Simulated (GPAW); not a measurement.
# Quasiparticle gap of InP (F-43m) in GPAW

Aim: the G0W0 gap of InP (F-43m) on PBE, step by step.

Method: PBE and many-body steps on it, plane waves, in GPAW 26.7.0.

The database entry behind the starting cell differs from later determinations by our own check (0.1 to 0.3 % short, probably kX units), so it need not match the best structure at ambient conditions.

### 1. The starting structure

Symmetry: F-43m, No. 216, cubic system. Conventional cell: a = 5.861 Å, b = 5.861 Å, c = 5.861 Å, α = 90.00°, β = 90.00°, γ = 90.00°. In has 4 P at 2.54 Å nearest. Nearest to P lie 4 In at 2.54 Å. Farther neighbours are not listed.

Structure file:

```
In P
1.0
     0.00000    2.93050    2.93050
     2.93050    0.00000    2.93050
     2.93050    2.93050    0.00000
In P
1 1
Direct
  0.00000 0.00000 0.00000
  0.25000 0.25000 0.25000
```

The cell and positions come from the Crystallography Open Database and are kept as given unless a step says otherwise.

### 2. Ground state

This step: GPAW 26.7.0; DFT, PBE, plane waves, PAW.

The ground-state density comes first.

Input file run.py:

```python
import json
import numpy as np
from gpaw.mpi import world
from ase import Atoms
from gpaw import GPAW, PW, FermiDirac

atoms = Atoms(['In', 'P'],
    cell=[[0.0000000000, 2.9305000000, 2.9305000000],
      [2.9305000000, 0.0000000000, 2.9305000000],
      [2.9305000000, 2.9305000000, 0.0000000000]],
    scaled_positions=[[0.0000000000, 0.0000000000, 0.0000000000],
      [0.2500000000, 0.2500000000, 0.2500000000]],
    pbc=(True, True, True))
calc = GPAW(mode=PW(450),
    xc='PBE',
    kpts={'size': (8, 8, 8), 'gamma': True},
    occupations=FermiDirac(0.001),
    nbands=-7,
    convergence={'density': 1e-6, 'bands': -3},
    maxiter=100,
    txt='gs.txt')
atoms.calc = calc
res = {'energy': atoms.get_potential_energy()}
kpts = calc.get_ibz_k_points()
res['kpts'] = kpts
res['eigenvalues'] = [calc.get_eigenvalues(kpt=k) for k in range(len(kpts))]
res['n_electrons'] = calc.get_number_of_electrons()
calc.write('gs.gpw')

if world.rank == 0:
    with open('result.json', 'w') as f:
        json.dump(res, f, default=lambda x: x.tolist())
```

On the command line:

```console
$ mpirun -n 4 gpaw python run.py
```

Numbers of over 12 decimals in the logs are rounded to 6 here.

What it wrote:

```text
__  _  _
 | _ |_)|_||  |
 |__||  | ||/\| - 26.7.0

Input parameters:
  mode=PW(ecut=450.000000),
  convergence={'density': 1e-06, 'bands': -3},
  kpts=MonkhorstPack(size=(8, 8, 8), gamma=True),
  maxiter=100,
  nbands=-7,
  occupations=Occupations(name='fermi-dirac', width=0.001, fixmagmom=False),
  xc=XC(name='PBE')
  [... matrices ...]
Diagonalizing LCAO Hamiltonian
Converting LCAO to pw mode

           P

       In

Atoms  # Å, Bohr magnetons
|   | symbol |        x |        y |        z |    initial magnetic moments |
| 0 |     In | 0.000000 | 0.000000 | 0.000000 | ( 0.0000,  0.0000,  0.0000) |
| 1 |      P | 1.465250 | 1.465250 | 1.465250 | ( 0.0000,  0.0000,  0.0000) |

Unit cell  # Å
| periodic |        x |        y |        z |  lengths |    angles |
|      yes | 0.000000 | 2.930500 | 2.930500 | 4.144353 | 60.000000 |
|      yes | 2.930500 | 0.000000 | 2.930500 | 4.144353 | 60.000000 |
|      yes | 2.930500 | 2.930500 | 0.000000 | 4.144353 | 60.000000 |

Number of symmetries: 24
Symmetry operations  # r_c * U_cc + t_c -> r_c
|    | kind |            matrix            |
|  0 |  E   |  1, 0, 0,  0, 1, 0,  0, 0, 1 |
|  1 |  σ   |  1, 0, 0,  0, 0, 1,  0, 1, 0 |
|  2 |  σ   |  1, 0,-1,  0, 1,-1,  0, 0,-1 |
|  3 |  C3  |  1, 0,-1,  0, 0,-1,  0, 1,-1 |
|  4 |  C3  |  1,-1, 0,  0,-1, 1,  0,-1, 0 |
|  5 |  σ   |  1,-1, 0,  0,-1, 0,  0,-1, 1 |
|  6 |  σ   |  0, 1, 0,  1, 0, 0,  0, 0, 1 |
|  7 |  C3  |  0, 1, 0,  0, 0, 1,  1, 0, 0 |
|  8 |  C2  |  0, 1,-1,  1, 0,-1,  0, 0,-1 |
|  9 |  S4  |  0, 1,-1,  0, 0,-1,  1, 0,-1 |
| 10 |  C3  |  0, 0, 1,  1, 0, 0,  0, 1, 0 |
| 11 |  σ   |  0, 0, 1,  0, 1, 0,  1, 0, 0 |
| 12 |  S4  |  0, 0,-1,  1, 0,-1,  0, 1,-1 |
| 13 |  C3  |  0, 0,-1,  0, 1,-1,  1, 0,-1 |
| 14 |  S4  |  0,-1, 1,  1,-1, 0,  0,-1, 0 |
| 15 |  C2  |  0,-1, 1,  0,-1, 0,  1,-1, 0 |
| 16 |  C3  |  0,-1, 0,  1,-1, 0,  0,-1, 1 |
| 17 |  S4  |  0,-1, 0,  0,-1, 1,  1,-1, 0 |
| 18 |  S4  | -1, 1, 0, -1, 0, 1, -1, 0, 0 |
| 19 |  C3  | -1, 1, 0, -1, 0, 0, -1, 0, 1 |
| 20 |  C3  | -1, 0, 1, -1, 1, 0, -1, 0, 0 |
| 21 |  S4  | -1, 0, 1, -1, 0, 0, -1, 1, 0 |
| 22 |  σ   | -1, 0, 0, -1, 1, 0, -1, 0, 1 |
| 23 |  C2  | -1, 0, 0, -1, 0, 1, -1, 1, 0 |

BZ-sampling:
  Number of BZ points: 512
  Number of IBZ points: 29

  Monkhorst-Pack size: [8, 8, 8]
  Monkhorst-Pack shift: [0.0625, 0.0625, 0.0625]

K-points  # in reciprocal-cell coordinates
|     |                                coordinates |     weight |
|   0 | (  0.00000000,   0.00000000,   0.00000000) | 0.00195312 |
|   1 | (  0.12500000,   0.12500000,   0.00000000) | 0.01171875 |
|   2 | (  0.12500000,   0.12500000,   0.12500000) | 0.01562500 |
|   3 | (  0.25000000,   0.12500000,   0.12500000) | 0.02343750 |
|   4 | (  0.25000000,   0.25000000,   0.00000000) | 0.01171875 |
|   5 | (  0.25000000,   0.25000000,   0.12500000) | 0.04687500 |
|   6 | (  0.25000000,   0.25000000,   0.25000000) | 0.01562500 |
|   7 | (  0.37500000,   0.25000000,  -0.37500000) | 0.04687500 |
|   8 | (  0.37500000,   0.25000000,   0.12500000) | 0.04687500 |
|   9 | (  0.37500000,   0.25000000,   0.25000000) | 0.04687500 |
| ... |                                            |            |
|  28 | (  0.50000000,   0.50000000,   0.50000000) | 0.00781250 |

Plane wave coefficients: 1106
Cutoff: 450.000000 eV

Spin-components: 1 (collinear spins)
Bands:           16
Projectors:      11
Spin-degeneracy: 2
Datatype:        complex128

  Storage: CPU
  Wave functions: 7_921_408 bytes (1_980_352 per core)
  Projectors: 10_891_936 bytes (2_722_984 per core)
  [... matrices ...]
Parallelization:
  kpt:    4
  domain: 1
  band:   1

Density:
  Valence electrons: 18.0
  Components: 1
  Grid points: [21 21 21]
  Charge: 0.0  # |e|

Potential:
  Grid points: [21 21 21]

species:
  In:
    name:    Indium
    Z:       49.0
    valence: 13
    core:    36
    charge:  0.0  # [|e|]
    compensation charges:
      type: gauss
      rc: 0.36  # [Å]
      lmax: 2
    cutoffs:
      filter: 2.09  # [Å]
      core: 2.48  # [Å]
    projectors
    | kind |    occ | energy [eV] | rcut [Å] |
    |   5s |  2.000 |      -8.203 |    1.185 |
    |   5p |  1.000 |      -2.521 |    1.244 |
    |   4d | 10.000 |     -18.629 |    1.148 |
    |    s |        |      19.008 |    1.185 |
    |    p |        |      24.691 |    1.244 |
    |    d |        |       8.583 |    1.148 |

    Using partial waves for In as LCAO basis

  P:
    name:    Phosphorus
    Z:       15.0
    valence: 5
    core:    10
    charge:  0.0  # [|e|]
    compensation charges:
      type: gauss
      rc: 0.30  # [Å]
      lmax: 2
    cutoffs:
      filter: 1.69  # [Å]
      core: 1.81  # [Å]
    projectors
    | kind |    occ | energy [eV] | rcut [Å] |
    |   3s |  2.000 |     -13.968 |    0.953 |
    |   3p |  3.000 |      -5.506 |    0.953 |
    |    s |        |      13.244 |    0.953 |
    |    p |        |      21.705 |    0.953 |
    |    d |        |       0.000 |    0.953 |

    Using partial waves for P as LCAO basis

Reference energy: -169278.333319  # eV

eigensolver:
  PPCG
  Converge bands: -3
  niter=2

density mixing:
  MSR1-Mixer
  Pratt-step length: 0.05
  Maximum mixing coefficient: 0.75
  Old densities: 10
  SVD Regularization: 0.005
  Good broyden scale: 1.0
  Trust region scale: 1.0
  Backstep threshold: 4.0
  History deletion threshold: 6.0
  Fourier metric: weight=20.0, sigma=0.015

occupation numbers:
  Fermi-Dirac:
    width: 0.0010  # eV

poisson solver:
  ecut: 3600.000000  # eV

xc functional:
  name: PBE with 2 nearest neighbor stencil

Initialization done in: 1.418 s

convergence criteria:
- Maximum integral of absolute [dens]ity change: 1e-06 electrons / valence electron
- Maximum [total energy] change in last 3 cyles: 0.0005 eV / valence electron
- Maximum integral of absolute [eigenst]ate change: 4e-08 eV^2 / valence electron
maximum number of iterations: 100

SCF iterations
|iter     |     time |      energy | eigst |  dens |
|iter:   1|  |   -8.916430 | +1.07 |       |
|iter:   2|  |   -8.840182 | -0.66 | -1.11 |
|iter:   3|  |   -8.558413 | -1.30 | -1.16 |
|iter:   4|  |   -8.557651 | -3.05 | -1.74 |
|iter:   5|  |   -8.557679c| -3.72 | -2.24 |
|iter:   6|  |   -8.557728c| -5.00 | -3.01 |
|iter:   7|  |   -8.557733c| -6.09 | -3.55 |
|iter:   8|  |   -8.557733c| -7.41c| -4.48 |
|iter:   9|  |   -8.557733c| -7.83c| -5.32 |
|iter:  10|  |   -8.557733c| -8.42c| -5.76 |
|iter:  11|  |   -8.557733c| -8.87c| -6.54c|

Converged in 11 steps
SCF loop duration: 3.868 s (0.352 s/step)
Energy contributions relative to reference atoms: (reference = -169278.333319)
  [... matrices ...]
Energy contributions:
  Kinetic:          22.919858
  Coulomb:         -21.020358
  Zero:              0.200760
  External:          0.000000
  Xc:              -10.657993
  Entropy:          -0.000000
  Spinorbit:         0.000000
  ----------------------------
  Free energy:      -8.557733
  Extrapolated:     -8.557733

dipole moment: (-22.460587, -22.460587, -22.460587)  # |e|*Ang

Fermi level: 4.949
Eigenvalues  # (at kpt = [0.000, 0.000, 0.000])
| band index |      eig [eV] | occ [0-2] |
|          0 |        -9.176 |     2.000 |
|          1 |        -9.176 |     2.000 |
|          2 |        -9.176 |     2.000 |
|          3 |        -9.021 |     2.000 |
|          4 |        -9.021 |     2.000 |
|          5 |        -6.605 |     2.000 |
|          6 |         4.919 |     2.000 |
|          7 |         4.919 |     2.000 |
|          8 |         4.919 |     2.000 |
|          9 |         5.627 |     0.000 |
|         10 |         8.984 |     0.000 |
|         11 |         8.984 |     0.000 |
|         12 |         8.984 |     0.000 |
|         13 |        13.523 |     0.000 |
|         14 |        14.335 |     0.000 |
|         15 |        14.335 |     0.000 |

Gap: 0.708 eV
Transition (v -> c):
  (s=0, k=0, n=8, [0.00, 0.00, 0.00]) -> (s=0, k=0, n=9, [0.00, 0.00, 0.00])
No difference between direct/indirect transitions
# Writing to gs.gpw (mode='')
  [... matrices ...]
```

Wall time 7.3 s (4 MPI ranks of Intel Xeon Platinum 8259CL at 2.50GHz (Skylake/Cascade Lake), shared host); peak memory 0.64 GiB.

This step gave:

- total energy: -8.558 eV
- gap: 0.7081 eV
- k of the valence top: 0, 0, 0
- k of the conduction bottom: 0, 0, 0
- least direct gap: 0.7081 eV

The gap is direct, at Γ.

### 3. Bands along the symmetry lines

Levels along a band path, at the cheap level, show where the edges lie and whether the meshes to come will hold them.

Input file run.py:

```python
import json
import numpy as np
from gpaw.mpi import world
from gpaw import GPAW

path = [[0.000000, 0.000000, 0.000000],
    [-0.062500, -0.062500, 0.000000],
    [-0.125000, -0.125000, 0.000000],
    [-0.187500, -0.187500, 0.000000],
    [-0.250000, -0.250000, 0.000000],
    [-0.312500, -0.312500, 0.000000],
    [-0.375000, -0.375000, 0.000000],
    [-0.437500, -0.437500, 0.000000],
    [-0.500000, -0.500000, 0.000000],
    [-0.484375, -0.484375, 0.031250],
    [-0.468750, -0.468750, 0.062500],
    [-0.453125, -0.453125, 0.093750],
    [-0.437500, -0.437500, 0.125000],
    [-0.421875, -0.421875, 0.156250],
    [-0.406250, -0.406250, 0.187500],
    [-0.390625, -0.390625, 0.218750],
    [-0.375000, -0.375000, 0.250000],
    [-0.375000, 0.000000, 0.375000],
    [-0.328125, 0.000000, 0.328125],
    [-0.281250, 0.000000, 0.281250],
    [-0.234375, 0.000000, 0.234375],
    [-0.187500, 0.000000, 0.187500],
    [-0.140625, 0.000000, 0.140625],
    [-0.093750, 0.000000, 0.093750],
    [-0.046875, 0.000000, 0.046875],
    [0.000000, 0.000000, 0.000000],
    [0.000000, 0.000000, 0.062500],
    [0.000000, 0.000000, 0.125000],
    [0.000000, 0.000000, 0.187500],
    [0.000000, 0.000000, 0.250000],
    [0.000000, 0.000000, 0.312500],
    [0.000000, 0.000000, 0.375000],
    [0.000000, 0.000000, 0.437500],
    [-0.000000, -0.000000, 0.500000],
    [-0.062500, -0.031250, 0.468750],
    [-0.125000, -0.062500, 0.437500],
    [-0.187500, -0.093750, 0.406250],
    [-0.250000, -0.125000, 0.375000],
    [-0.312500, -0.156250, 0.343750],
    [-0.375000, -0.187500, 0.312500],
    [-0.437500, -0.218750, 0.281250],
    [-0.500000, -0.250000, 0.250000],
    [-0.500000, -0.281250, 0.218750],
    [-0.500000, -0.312500, 0.187500],
    [-0.500000, -0.343750, 0.156250],
    [-0.500000, -0.375000, 0.125000],
    [-0.500000, -0.406250, 0.093750],
    [-0.500000, -0.437500, 0.062500],
    [-0.500000, -0.468750, 0.031250],
    [-0.500000, -0.500000, 0.000000]]
calc = GPAW('gs.gpw').fixed_density(kpts=path,
    symmetry='off',
    nbands=19,
    convergence={'bands': 15},
    txt='bands.txt')
res = {}
kpts = calc.get_ibz_k_points()
res['kpts'] = kpts
res['eigenvalues'] = [calc.get_eigenvalues(kpt=k) for k in range(len(kpts))]
res['n_electrons'] = calc.get_number_of_electrons()

if world.rank == 0:
    with open('result.json', 'w') as f:
        json.dump(res, f, default=lambda x: x.tolist())
```

On the command line:

```console
$ mpirun -n 4 gpaw python run.py
```

What it wrote:

```text
Diagonalizing LCAO Hamiltonian
Converting LCAO to pw mode
convergence criteria:
- Maximum integral of absolute [eigenst]ate change: 4e-08 eV^2 / valence electron
maximum number of iterations: 100

SCF iterations
|iter     |     time |      energy | eigst |  dens |
|iter:   1|  |             | +1.96 |       |
|iter:   2|  |             | +0.07 |       |
|iter:   3|  |             | -0.62 |       |
[...]
|iter:   7|  |             | -5.58 |       |
|iter:   8|  |             | -6.79 |       |
|iter:   9|  |             | -7.81c|       |
SCF steps: 9
  __  _  _
 | _ |_)|_||  |
 |__||  | ||/\| - 26.7.0

Input parameters:
  mode=PW(ecut=450.000000),
  convergence={'bands': 15},
  gpts=array([21, 21, 21]),
  kpts=KPoints(kpts=array([[ 0.      ,  0.      ,  0.      ],
         [-0.0625  , -0.0625  ,  0.      ],
         [-0.125   , -0.125   ,  0.      ],
         [-0.1875  , -0.1875  ,  0.      ],
[...]
[-0.484375, -0.484375,  0.03125 ],
[...]
[-0.453125, -0.453125,  0.09375 ],
[...]
[-0.421875, -0.421875,  0.15625 ],
[...]
[-0.390625, -0.390625,  0.21875 ],
[...]
[-0.328125,  0.      ,  0.328125],
[...]
[-0.234375,  0.      ,  0.234375],
[...]
[-0.140625,  0.      ,  0.140625],
[...]
[-0.046875,  0.      ,  0.046875],
         [ 0.      ,  0.      ,  0.      ],
         [ 0.      ,  0.      ,  0.0625  ],
         [ 0.      ,  0.      ,  0.125   ],
[...]
[ 0.      ,  0.      ,  0.375   ],
         [ 0.      ,  0.      ,  0.4375  ],
[...]
[-0.5     , -0.4375  ,  0.0625  ],
         [-0.5     , -0.46875 ,  0.03125 ],
         [-0.5     , -0.5     ,  0.      ]])),
  maxiter=100,
  nbands=19,
  occupations=Occupations(name='fermi-dirac', width=0.001, fixmagmom=False),
  parallel={},
  symmetry=Symmetry(point_group=False, time_reversal=False),
  xc=XC(name='PBE')
  [... matrices ...]
timing:  # [seconds]
  Total: 0.037  # ━━━━━━━━━━━━━━━━━━━━━━━━━━━━━━━━━━━━━━━━━━━━━━━━━━━━━━━━━━━
```

Wall time 8.3 s (4 MPI ranks); peak memory 0.68 GiB.

This step gave:

| Item | Value |
| --- | --- |
| gap | 0.7081 eV |
| k of the valence top | 0, 0, 0 |
| k of the conduction bottom | 0, 0, 0 |
| least direct gap | 0.7081 eV |

The gap is 0.708 eV, as in the run before at this level.

Electronic bands along the path, in eV, zero at the top of the highest filled band:

```csv
point,band 6,band 7,band 8,band 9,band 10,band 11,band 12,band 13
Γ,-11.52,0.00,0.00,0.00,0.71,4.06,4.06,4.06
halfway,-10.62,-3.33,-1.42,-1.42,2.48,3.13,6.36,6.36
X,-9.14,-5.75,-2.34,-2.34,1.76,2.28,9.21,9.57
halfway,-9.12,-5.71,-2.76,-2.24,2.04,2.88,8.38,8.69
U,-9.15,-5.61,-3.32,-1.95,2.36,4.39,7.49,7.53
jump to K,-9.15,-5.61,-3.32,-1.95,2.36,4.39,7.49,7.53
halfway,-10.53,-3.80,-2.02,-0.58,2.83,4.68,4.97,5.20
Γ,-11.52,0.00,0.00,0.00,0.71,4.06,4.06,4.06
halfway,-10.84,-3.44,-0.56,-0.56,1.79,4.77,4.77,5.31
L,-9.79,-5.74,-0.98,-0.98,1.50,4.80,4.80,7.11
halfway,-9.47,-5.55,-2.70,-1.64,3.17,4.18,5.87,7.22
W,-9.06,-5.60,-2.96,-2.93,4.29,4.38,5.55,6.20
halfway,-9.10,-5.68,-2.66,-2.66,2.69,3.11,7.64,7.73
X,-9.14,-5.75,-2.34,-2.34,1.76,2.28,9.21,9.57
```

The electronic bands as a text plot (rows in eV, shown from -8.0 to 6.7 only):

```
    6.4 |     ++           +++                 +         ++++
    5.8 |    +              ++               ++      ++++ ++
    5.2 |                  ++++++++         +     +++    +
    4.6 | +++             +     ++++++   +++++++++++++  +++
    4.0 |++              +       ++++++++++           ++++ ++
    3.3 |  ++ ++        +                             ++    ++
    2.7 |    ++++++    +   ++++++++                  +       +++
    2.1 |  ++   +++++++++++        ++      +        +         +++
    1.5 | +        +++               +   ++ ++++++++
    0.9 |+                            +++
    0.3 |*                           ***
   -0.3 | ***                   ******  *****
   -1.0 | *  *                **   ***       ********
   -1.6 |  ** ****         ***   ****    **         ***
   -2.2 |    *    *********     *                    * **      **
   -2.8 |              **     ** **        *          ** ******
   -3.4 |     **         *****              *           **
   -4.0 |       **              *            **
   -4.6 |                     **
   -5.2 |         ***      ***                 **     ***
   -5.9 |            ******                      *****   ********
   -6.5 |
   -7.1 |
   -7.7 |
         Γ           X  U|K            Γ         L        W     X
```

### 4. Empty states on the mesh, 6×6×6 mesh, 603 bands

The sums over transitions need many empty states on a uniform mesh; this step solves for them.

Input file run.py:

```python
import json
import numpy as np
from gpaw.mpi import world
from gpaw import GPAW

calc = GPAW('gs.gpw').fixed_density(kpts={'size': (6, 6, 6), 'gamma': True},
    parallel={'domain': 1, 'band': 1},
    txt='nscf.txt')
calc.diagonalize_full_hamiltonian(nbands=603)
calc.write('full.gpw', mode='all')
res = {}
kpts = calc.get_ibz_k_points()
res['kpts'] = kpts
res['eigenvalues'] = [calc.get_eigenvalues(kpt=k) for k in range(len(kpts))]
res['n_electrons'] = calc.get_number_of_electrons()

if world.rank == 0:
    with open('result.json', 'w') as f:
        json.dump(res, f, default=lambda x: x.tolist())
```

On the command line:

```console
$ mpirun -n 4 gpaw python run.py
```

What it wrote:

```text
Diagonalizing LCAO Hamiltonian
Converting LCAO to pw mode
convergence criteria:
- Maximum integral of absolute [eigenst]ate change: 4e-08 eV^2 / valence electron
maximum number of iterations: 100

SCF iterations
|iter     |     time |      energy | eigst |  dens |
|iter:   1|  |             | +0.99 |       |
|iter:   2|  |             | -0.59 |       |
|iter:   3|  |             | -1.83 |       |
[...]
|iter:   7|  |             | -5.84 |       |
|iter:   8|  |             | -6.86 |       |
|iter:   9|  |             | -7.62c|       |
SCF steps: 9
  __  _  _
 | _ |_)|_||  |
 |__||  | ||/\| - 26.7.0

Input parameters:
  mode=PW(ecut=450.000000),
  convergence={'density': 1e-06, 'bands': -3},
  gpts=array([21, 21, 21]),
  kpts=MonkhorstPack(size=(6, 6, 6), gamma=True),
  maxiter=100,
  nbands=16,
  occupations=Occupations(name='fermi-dirac', width=0.001, fixmagmom=False),
  parallel={'domain': 1, 'band': 1},
  xc=XC(name='PBE')
Matrix size: 1092x1092
# Writing to full.gpw (mode='all')
  [... matrices ...]

timing:  # [seconds]
  Total: 7.586  # ━━━━━━━━━━━━━━━━━━━━━━━━━━━━━━━━━━━━━━━━━━━━━━━━━━━━━━━━━━━
```

Wall time 12 s (4 MPI ranks); peak memory 1.1 GiB.

Numbers from this step:

```
gap                                                           : 0.7081 eV
k of the valence top                                          : 0, 0, 0
k of the conduction bottom                                    : 0, 0, 0
least direct gap                                              : 0.7081 eV
k points computed                                             : 16
lowest point of the top converged band, above the valence top : 289.0842 eV
```

On this mesh the gap is 0.708 eV.

(Part 1 of 2 ends here.)

[Paths, hosts, dates, memory and timing lines, banners, echoed tables and standing remarks are left out of the program output.]

[Logs are printed without paths, hosts, clocks, repeated set-up lines and the standing remarks that a program may print on its own settings, such as how far it seeks lower states.]

[Runs of the session that timed out or met a known fault of the program may be left out.]

[Hosts, paths, dates, database ids (printed as entryN), source tags and the programs' standing remarks are cut or masked in the printed files.]
